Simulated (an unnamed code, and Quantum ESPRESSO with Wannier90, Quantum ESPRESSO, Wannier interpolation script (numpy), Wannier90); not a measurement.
# 1T MoI2 monolayer in the unnamed code and in Quantum ESPRESSO with Wannier90

Aim: run one cell of 1T MoI2 monolayer through two programs and see how far the Hall conductivities agree, and at what cost.

Main program and level: unnamed code, and Quantum ESPRESSO with Wannier90; PBE, plane waves, spinors with spin–orbit coupling; Wannier interpolation.

**1. The starting structure**

The cell holds 3 atoms: 1 Mo and 2 I. Its edges and angles: a = 4.020 Å, b = 4.020 Å, c = 16.380 Å, α = 90.0°, β = 90.0°, γ = 120.0°. own sheet built from covalent radii, 13 A of vacuum; start for a relaxation. Vacuum lies along c.

 

**2. Coarse relaxation**

The built sheet is only a guess, so atoms and in-plane cell are relaxed first, cheaply: no spin–orbit coupling and a coarse mesh. The height of the cell is held.

Contents of input.yaml:

```yaml
crystal:
  lattice:
    - [4.01996, 0.0, 0.0]
    - [-2.00998, 3.481387, 0.0]
    - [0.0, 0.0, 16.38]
  atoms:
    - { symbol: Mo, position: [0.0, 0.0, 0.5], spin: 2.0 }
    - { symbol: I, position: [0.33333333, 0.66666667, 0.60321334] }
    - { symbol: I, position: [0.66666667, 0.33333333, 0.39678666] }
magnetization:
  spin_polarized: true
kpoints:
  mp_grid: { grid: [5, 5, 1] }
scf:
  occupations: { method: fermi_dirac, width: 0.05 }
  max_iter: 100
  lower_state_search: "off"
hamiltonian:
  xc: pbe
  pseudopotentials: { kind: paw, paw: { folder: soft_1 } }
relax:
  adjacent_minimum: "off"
  f_tol: 0.05
  max_steps: 40
  cell: { fix: [c, alpha, beta] }
```

On the command line:

```
> dft run input.yaml --threads 4 --pin off --max-ram 10240MiB --backend cpu --events-out ev --progress --plain --runs-dir out
```

Numbers of over 12 decimals in the logs are rounded to 6 here.

Log:

```text
Engine: dft, aarch64-unknown-linux-gnu
Pseudopotentials: kind: paw
Pseudopotential: Mo, paw, valence charge 14, recommended cutoff 420 eV (normal), soft_1/Mo.paw
Pseudopotential: I, paw, valence charge 17, recommended cutoff 420 eV (normal), soft_1/I.paw
Functional definition: PBE
  parameter kappa = 0.804
  parameter beta = 0.066725
[...]
F+E_penalty+E_count = -19981.43986837 eV   max|allowed force component| = 7.835e-3 eV/Å   (the final SCF, on the basis selected at the relaxed cell)
  cell:  # Å, volume = 228.8481 Å³
    - [4.016534, 0.0, 0]
    - [-2.008267, 3.478420, 0]
    - [0, 0, 16.38]
  atoms:
    - { symbol: Mo, position: [0, 0, 0.500000] }
    - { symbol: I, position: [0.333333, 0.666667, 0.597565] }
    - { symbol: I, position: [0.666667, 0.333333, 0.402435] }
[key lines of the parts left out:]
SCF converged after 7 iterations
Magnetization: 2.0000 μB (25.0000 up, 23.0000 down)
Free energy (F): -19981.439868 eV
Fermi energy:    2.093065 eV
P = ⅓ Tr σ = 0.0105 GPa (0.105 kbar)
```

Wall time 6.2 s (4 threads of Arm Neoverse V2, shared host); peak memory 0.51 GiB.

Step by step:

```tsv
step	energy less that of the first step (eV)	largest force component (eV/Å)	pressure (GPa)	volume (Å³)
1	0.0000	0.5899	-1.07	229.24
2	0.0171	0.7785	1.27	230.08
3	-0.0560	0.0732	-0.14	229.11
4	-0.0568	0.0078	0.01	228.85
5*	-0.0568	0.0078	0.01	228.85
```

Relaxation steps marked * repeat the geometry before them on a plane-wave basis chosen anew for their cell, so energy and pressure can jump there. Relaxation step 2 was tried and not accepted.

Forces are held to the 12 operations that the run works with; a distortion that breaks them can't arise in this run.

```tsv
cell as run	before	after	change
a (Å)	4.020	4.017	-0.1 %
b (Å)	4.020	4.017	-0.1 %
```

The atoms that moved most (Å, along periodic axes as changes of fractional coordinates times the final cell, across vacuum about the mean position):

```tsv
atom	dx	dy	dz	length
I3	0.000	0.000	0.093	0.093
I2	0.000	0.000	-0.093	0.093
```

Final coordinates:

```xyz
3
Lattice="4.0165 0.0000 0.0000 -2.0083 3.4784 0.0000 0.0000 0.0000 16.3800" Properties=species:S:1:pos:R:3
Mo    0.0000    0.0000    8.1900
I     0.0000    2.3189    9.7881
I     2.0083    1.1595    6.5919
```

**3. Relaxation**

A finer mesh and a tighter force limit finish the relaxation; a new start also renews the basis for the changed cell.

input.yaml, the sections that differ from step 2:

```yaml
crystal:
  lattice:
    - [4.0165337712, 0.0, 0.0]
    - [-2.0082668856, 3.478420281, 0.0]
    - [0.0, 0.0, 16.38]
  atoms:
    - { symbol: Mo, position: [0.0, 0.0, 0.5], spin: 2.0 }
    - { symbol: I, position: [0.3333333333, 0.6666666667, 0.5975651006] }
    - { symbol: I, position: [0.6666666667, 0.3333333333, 0.4024348994] }
kpoints:
  mp_grid: { grid: [7, 7, 1] }
relax:
  adjacent_minimum: "off"
  f_tol: 0.01
  max_steps: 60
  cell: { fix: [c, alpha, beta] }
# magnetization, scf, hamiltonian: as in step 2
```

Log:

```text
[...]
Crystal: 3 atoms, lattice volume = 228.848 Å³
Basis set: ecut = 420 eV, 4483 PW (Γ), exchange–correlation on 54×54×240 points (8 copies of the dense FFT grid, shifted against one another)
Bands: 30, of which v1, the nominal top of the filled ones, is band 24 counted from 1 (23 counted from 0)
Symmetry: 12 space group operations
[...]
P = ⅓ Tr σ = -0.0147 GPa (-0.147 kbar)
--- Relaxed structure (3 steps of the walk, 2 accepted, 1 SCFs on fresh bases) ---
[...]
cell:  # Å, volume = 228.2262 Å³
    - [4.011073, 0.0, 0]
    - [-2.005536, 3.473691, 0]
    - [0, 0, 16.38]
  atoms:
    - { symbol: Mo, position: [0, 0, 0.5] }
    - { symbol: I, position: [0.333333, 0.666667, 0.598082] }
    - { symbol: I, position: [0.666667, 0.333333, 0.401918] }
[key lines of the parts left out:]
SCF converged after 6 iterations
Magnetization: 2.0000 μB (25.0000 up, 23.0000 down)
Free energy (F): -19981.449313 eV
Fermi energy:    2.108398 eV
```

Elapsed: 6.5 s, on 4 threads; peak memory 0.53 GiB.

The steps of the relaxation:

```tsv
step	energy less that of the first step (eV)	largest force component (eV/Å)	pressure (GPa)	volume (Å³)
1	0.0000	0.0378	0.03	228.85
2	0.0001	0.0562	-0.11	228.01
3	-0.0004	0.0011	-0.01	228.23
4*	-0.0004	0.0011	-0.01	228.23
```

Relaxation steps marked * repeat the geometry before them on a plane-wave basis chosen anew for their cell, so energy and pressure can jump there. Relaxation step 2 was tried and not accepted.

Forces are held to the 12 operations that the run works with; a distortion that breaks them can't arise in this run.

```tsv
cell as run	before	after	change
a (Å)	4.017	4.011	-0.1 %
b (Å)	4.017	4.011	-0.1 %
```

Final coordinates:

```
Mo I
1.0
     4.01107    0.00000    0.00000
    -2.00554    3.47369    0.00000
     0.00000    0.00000   16.38000
Mo I
1 2
Direct
  0.00000 0.00000 0.50000
  0.33333 0.66667 0.59808
  0.66667 0.33333 0.40192
```

The relaxations use PAW potentials, the runs below norm-conserving ones.

**4. SCF on spinors, the unnamed code**

Without spin–orbit coupling the anomalous Hall conductivity of a collinear magnet vanishes, so the run uses two-component states. It also sets the energy scale for the windows of the Wannier step. With the coupling on, the direction of the moments lowers the symmetry and decides which components may be finite. A path through the zone is solved too, as a test for the model.

Starting order: parallel moments, majority spin along (0.00, 0.00, 1.00).

Contents of input.yaml:

```yaml
crystal:
  lattice:
    - [4.0110726383, 0.0, 0.0]
    - [-2.0055363191, 3.4736908012, 0.0]
    - [0.0, 0.0, 16.38]
  atoms:
    - { symbol: Mo, position: [0.0, 0.0, 0.5], spin: 2.0, spin_axis: [0.0, 0.0, 1.0] }
    - { symbol: I, position: [0.3333333333, 0.6666666667, 0.5980817965] }
    - { symbol: I, position: [0.6666666667, 0.3333333333, 0.4019182035] }
kpoints:
  mp_grid: { grid: [6, 6, 1] }
  band_path:
    path:
      - [0.0, 0.0, 0.0]
      - [0.5, 0.0, 0.0]
      - [0.3333333333, 0.3333333333, 0.0]
      - [0.0, 0.0, 0.0]
    npoints: 15
scf:
  occupations: { method: fermi_dirac, width: 0.05 }
  n_extra_bands: 10
  max_iter: 120
  lower_state_search: "off"
hamiltonian:
  xc: pbe
  pseudopotentials: { kind: nc_fr }
magnetization:
  noncollinear: true
  spin_orbit: true
basis:
  ecutwfc: 870.0
output:
  write_bands: true
  eigenvalues: true
checkpoint:
  write: ck
```

Log:

```text
Warning: basis.ecutwfc = 870 eV is below the records' recommended 1088.45545 eV, and the density's cutoff is lower with it unless basis.ecutrho_ratio is high enough to keep the records' density cutoff: compare with a run at a higher cutoff
[...]
Crystal: 3 atoms, lattice volume = 228.226 Å³
Basis set: ecut = 870 eV, 13339 PW (Γ)
[...]
k-point 0: bands = [... 24 lower, -0.2012, -0.1953, 0.2640, 1.0209, 1.0291, 1.4331, 2.4838, 2.8388, ... 6 higher]
  k-point 1: bands = [... 24 lower, -0.1698, 0.3163, 0.6415, 0.9871, 1.5353, 1.8205, 2.0198, 2.5255, ... 6 higher]
  k-point 2: bands = [... 24 lower, -0.4019, 0.5269, 0.6456, 0.8450, 2.0167, 2.2396, 2.4521, 2.5984, ... 6 higher]
  k-point 6: bands = [... 24 lower, 0.1762, 0.5756, 0.7157, 1.6223, 1.9591, 2.1009, 2.3954, 2.4375, ... 6 higher]
[key lines of the parts left out:]
SCF converged after 15 iterations
Magnetization: |M| = 1.9916 μB,  M = (-0.0000, +0.0000, +1.9916) μB
Free energy (F): -2616.199026 eV
Fermi energy:    1.410398 eV
```

The job ended after 65 s (4 threads; peak memory 2.1 GiB).

Read from the output:

- Fermi energy: 1.410 eV
- magnetization: 1.992 μB

The run ends ferromagnetic, in the typed pattern.

The cutoff lies under the one recommended for these potentials, to save time; total energies need not be converged at it.

**5. Topological invariants**

The run restarts from the converged density, follows the filled states over planes of the zone, and reads parities where the symmetry of the state allows it.

input.yaml, the sections that differ from step 4:

```yaml
kpoints:
  mp_grid: { grid: [6, 6, 1] }
checkpoint:
  read: ck
output:
  topological_invariants: true
# crystal, scf, hamiltonian, magnetization, basis: as in step 4
```

Log:

```text
[...]
Crystal: 3 atoms, lattice volume = 228.226 Å³
Basis set: ecut = 870 eV, 13339 PW (Γ)
Bands: 38, of which v1, the nominal top of the filled ones, is band 28 counted from 1 (27 counted from 0)
Symmetry: 6 space group operations + 6 with time reversal
[...]
k-points: 7 of 36 (time reversal used)
[...]
smallest direct gap kept (no minimum is searched for): 0.0082 eV, known to 1.4e-4 eV, at k = (0.0000, 0.0000, 0.0000) in reciprocal vectors
  plane       C
  k3 = 0      –   in a cell that reaches it, or an image of one, bands 28 and 29 are not found separated: smallest gap kept 0.0082 eV, known to 1.4e-4 eV, at k = (0.0000, 0.0000, 0.0000) in reciprocal vectors
[key lines of the parts left out:]
Converged-ψ floor refinement (derivative, response, wavefunction or occupation consumer): ⟨swp⟩=8.9  Hψ=1244  notcnv=0
SCF converged after 3 iterations
Magnetization: |M| = 1.9916 μB,  M = (-0.0000, +0.0000, +1.9916) μB
Free energy (F): -2616.199026 eV
Fermi energy:    1.410402 eV
```

Wall time 49 s (4 threads); peak memory 2.1 GiB.

Planes of the zone:

```tsv
normal	place	result
b3	centre	bands touch or are unresolved
```

The lowest 28 bands and the next ones touch, or come too close for this mesh to tell, so no index of the whole zone is read.

**6. The Wannier set**

The dense sums are done on a tight-binding model made from this coarse mesh. The frozen window covers the Fermi energy, where the model has to be best; the outer window reaches high to give the trial orbitals states to project on.

Trial orbitals: Mo 5s, Mo 4d, I 5s and I 5p (28 spinor functions). The windows are counted from the Fermi energy of the run before: outer to 10.0 eV above it, frozen to 2.2 eV.

input.yaml, as its differences from that of step 5:

```diff
@@ -26,3 +26,12 @@
   read: ck
+  post_process_only: true
 output:
-  topological_invariants: true
+  wannier:
+    kmesh: [4, 4, 1]
+    projections:
+      - { species: Mo, l: s, shell: 5 }
+      - { species: Mo, l: d, shell: 4 }
+      - { species: I, l: s, shell: 5 }
+      - { species: I, l: p, shell: 5 }
+    seedname: w
+    disentanglement: { window: [-13.68, 11.41], frozen_window: [-13.68, 3.57] }
```

Log:

```text
[...]
Crystal: 3 atoms, lattice volume = 228.226 Å³
Basis set: ecut = 870 eV, 13339 PW (Γ)
Bands: 38, of which v1, the nominal top of the filled ones, is band 28 counted from 1 (27 counted from 0)
Symmetry: 6 space group operations + 6 with time reversal
[...]
k-points: 7 of 36 (time reversal used)
Projection manifold: j_resolved (fully-relativistic pseudo-atomic orbitals)
[...]
--- Band table (eV; the first three rows and the last of 7) ---
  k-point 0: bands = [... 24 lower, -0.2012, -0.1953, 0.2640, 1.0209, 1.0291, 1.4331, 2.4838, 2.8388, ... 6 higher]
  k-point 1: bands = [... 24 lower, -0.1698, 0.3163, 0.6415, 0.9871, 1.5353, 1.8205, 2.0198, 2.5255, ... 6 higher]
  k-point 2: bands = [... 24 lower, -0.4019, 0.5269, 0.6456, 0.8450, 2.0167, 2.2396, 2.4521, 2.5984, ... 6 higher]
  k-point 6: bands = [... 24 lower, 0.1762, 0.5756, 0.7157, 1.6223, 1.9591, 2.1009, 2.3954, 2.4375, ... 6 higher]
[key lines of the parts left out:]
Magnetization: |M| = 1.9916 μB,  M = (-0.0000, +0.0000, +1.9916) μB
Free energy (F): -2616.199026 eV
Fermi energy:    1.410398 eV
```

It took 1.7 min on 4 threads; peak memory 2.4 GiB; 6.6 min of CPU time.

The run warns that some states missed the solver's threshold; the test on the path below shows whether that reached the model.

The run wrote the overlaps, projections and energies for the next step.

**7. Sums over the zone**

Now the model is summed over the zone. Several meshes show the convergence; the finer ones use the symmetry of the state to skip equivalent points.

A script picks the subspace from the projections, lowers the spread by a short descent, and takes spin and orbital operators from the orthonormalised projections. Pairs of states closer than 0.02 eV are damped in the spin and orbital sums (the key broadening serves the optics alone). Meshes are rounded to multiples of the Wannier mesh, and the results are averaged over the point group, which imposes its zeros and equalities. The tops of the windows are set anew from the energies on the Wannier mesh. The cell holds 16.4 Å along the normal, vacuum included. Logs give S/cm of that cell; tables and results give the sheet's conductance, and components with a current or field along the normal have no meaning. The axis is that of the majority spin, which the programs print as a positive magnetization.

Contents of berry.in:

```
seed = w
model = projections
fermi_energy = 1.41040
temperature = 100
threads = 4
electrons = 20
moments = -0.000 0.000 1.357  -0.000 0.000 0.021  -0.000 0.000 0.021
meshes = 48 48 1  100 100 1  152 152 1
reduce_mesh = true
outer_window = -13.68 11.30
frozen_window = -13.68 3.82
subspace_iterations = 15
spread_steps = 150
start = atomic
broadening = 0.1
plane = -0.5 -0.5 -0.0  1 0 0  0 1 0
plane_points = 61
node_window = 0.2
node_mesh = 14
tight_binding_limit = true
bands_file = bands.tsv
path = 0 0 0  0.5 0 -0  0.33333333 0.33333333 0  0 0 0
check_window = 1.5
```

On the command line:

```
> python berry.py berry.in
```

Log:

```text
Wannier interpolation of Berry-phase quantities

 bands 68, functions 28, k-points 16 (4 4 1), neighbours 8
 states in the outer window: 52 to 59; frozen: 26 to 27
 subspace: Omega_I = 43.5023 A^2 after 15 iterations; least singular value of the projections 3.68e-01; spread descent 150 steps; share on the trial orbitals 0.9812
 total spread 50.7386 A^2
   n      centre (A)                     spread (A^2)
   1    0.0003    0.0000    8.1900     4.3880
   2   -0.0004    0.0000    8.1900     3.8545
   3    0.0006    0.0000    8.1901     1.5216
   4    0.0001    0.0001    8.1906     1.7938
   5   -0.0002    0.0000    8.1900     1.5875
   6   -0.0001    0.0001    8.1901     1.7594
[...]
sums are averaged over 12 operations of the point group (6 with time reversal)
 Fermi level of the model for 20 electrons at 100 K: 1.4162 eV (+6 meV from the typed one)

 bands on the path within 1.5 eV of the Fermi level: miss against the run's own, r.m.s. 24.1 meV, largest 110 meV (715 levels)
 model ready after 2 s

 anomalous Hall conductivity at the Fermi level (S/cm)
   mesh            T = 0: yz          zx          xy    |  T: yz          zx          xy       seconds   points summed
   48   48    1          0.0         0.0       -19.7  |         0.0         0.0       -18.1       0.9      2304
  100  100    1          0.0         0.0       -17.5  |         0.0         0.0       -18.9       0.4      1040
  152  152    1          0.0         0.0       -20.8  |         0.0         0.0       -18.9       0.8      2240
 mesh 48 48 1: spin Hall z:xy x:yz y:zx      -9.3      -1.6      -2.5; orbital    -468.2     -78.9     678.2; Nernst   0.000   0.000   0.051
 mesh 100 100 1: spin Hall z:xy x:yz y:zx      -8.6      -1.6      -2.5; orbital    -468.3     -78.8     676.7; Nernst   0.000   0.000   0.057
 mesh 152 152 1: spin Hall z:xy x:yz y:zx      -8.7      -1.6      -2.5; orbital    -469.1     -78.9     676.2; Nernst   0.000   0.000   0.060
 without the off-diagonal position elements, mesh 100 100 1, at T:         0.0         0.0       -18.6
 largest part removed by the averaging on the shifted mesh 48 48 1 (noise of model and mesh): ahc 0, shc 1, ohc 14

 at the Fermi level, T = 100 K: states below 20.000, density of states 1.073 /eV a cell
 anomalous Nernst conductivity yz zx xy (A/(m K)):     0.000     0.000     0.060
 plasma energies xx yy zz (eV):    1.386    1.386    0.000
 spin moment of the model (muB):    0.000    0.000    1.992
 orbital moment about the atoms (muB):   0.0000   0.0000   0.0528
 spin Hall conductivity ((hbar/e) S/cm); rows current, columns field
   x        -9.5        0.0        0.0
             0.0        9.5       -1.6
             0.0        2.5        0.0
   y         0.0        9.5        1.6
             9.5        0.0        0.0
            -2.5        0.0        0.0
   z         0.0       -8.7        0.0
             8.7        0.0        0.0
             0.0        0.0        0.0
 orbital (atom-centred) Hall conductivity ((hbar/e) S/cm); rows current, columns field
   x      -159.3        0.0        0.0
             0.0      159.3      -78.9
             0.0     -676.2        0.0
   y         0.0      159.3       78.9
           159.3        0.0        0.0
           676.2        0.0        0.0
   z         0.0     -469.1        0.0
           469.1        0.0        0.0
             0.0        0.0        0.0
[...]
curvature map on 61 x 61 points: largest |Omega| x y z (A^2)        0.2        0.2        9.1

 touching points of neighbouring bands within 0.2 eV: 0 found (0 s; the search isn't exhaustive)
    k (fractional)              lower band  E-EF (eV)  Chern number

 done after 6 s
```

It took 6.9 s on 4 threads; peak memory 0.14 GiB.

The model follows the run's bands within 1.5 eV of the Fermi energy to 24 meV r.m.s. and 110 meV at worst, inside the 50 and 400 meV that were set as limits.

On the meshes from coarse to fine the Hall conductance at 100 K reads -0.076, -0.080 and -0.080 e²/h. The value is small.

On the meshes from coarse to fine the spin Hall component z:xy at 100 K reads -0.039, -0.036 and -0.037 (hbar/e) e²/h. The value is small.

T = 100 K, mesh [152, 152, 1]. The anomalous Hall conductivity, xy by shift of the Fermi energy, zero at the neutral filling:

```tsv
shift of the Fermi energy (eV)	anomalous Hall conductivity, xy (e²/h)
-1.50	-0.814
-1.40	-0.541
-1.30	-0.071
-1.20	0.03
-1.10	0.106
-1.00	0.025
-0.90	0.662
-0.80	1.63
-0.65	0.033
-0.55	0.206
-0.45	0.034
-0.35	-0.027
-0.25	0.86
-0.15	0.415
-0.05	-0.005
0.00	-0.08
0.05	-0.107
0.15	-0.068
0.25	0.01
0.35	-0.031
0.45	-0.151
0.55	-0.381
0.65	-1.30
0.80	0.882
0.90	0.37
1.00	-0.423
1.10	-0.099
1.20	0.462
1.30	0.648
1.40	0.302
1.50	0.574
```

T = 100 K, mesh [152, 152, 1]. Spin Hall conductivity, z:xy against shift of the Fermi energy, zero at the neutral filling:

```tsv
shift of the Fermi energy (eV)	spin Hall conductivity, z:xy ((hbar/e) e²/h)
-1.50	0.38
-1.40	0.263
-1.35	0.121
-1.25	0.016
-1.20	-0.017
-1.10	-0.052
-1.00	-0.01
-0.95	-0.009
-0.85	-0.837
-0.75	-0.478
-0.70	-0.115
-0.60	0.139
-0.55	0.101
-0.45	0.011
-0.35	-0.006
-0.30	0.136
-0.20	0.417
-0.10	0.079
-0.05	0.005
0.00	-0.037
0.05	-0.055
0.10	-0.053
0.20	-0.02
0.30	-0.014
0.35	-0.028
0.45	-0.091
0.55	-0.224
0.60	-0.492
0.70	-1.14
0.75	-0.731
0.85	-1.43
0.95	0.117
1.00	0.233
1.10	0.064
1.20	-0.566
1.25	-0.749
1.35	-0.219
1.40	-0.081
1.50	0.22
```

(Part 1 of 2 ends here.)

[Logs and program files are shortened in this print: banners, set-up blocks, solver, clock and traceback lines can be left out without a mark of their own.]

[Logs are printed without paths, hosts, clocks, repeated set-up lines and the standing remarks that a program may print on its own settings, such as how far it seeks lower states.]

[Hosts, paths, dates, database ids (printed as entryN), source tags and the programs' standing remarks are cut or masked in the printed files.]

[Where a cell is said to come from a database of computed structures, the database is the Materials Project.]

[Lattice constants of own cells that a recipe calls measured were typed without a cited source.]

[This study's Quantum ESPRESSO runs used version 7.5.]
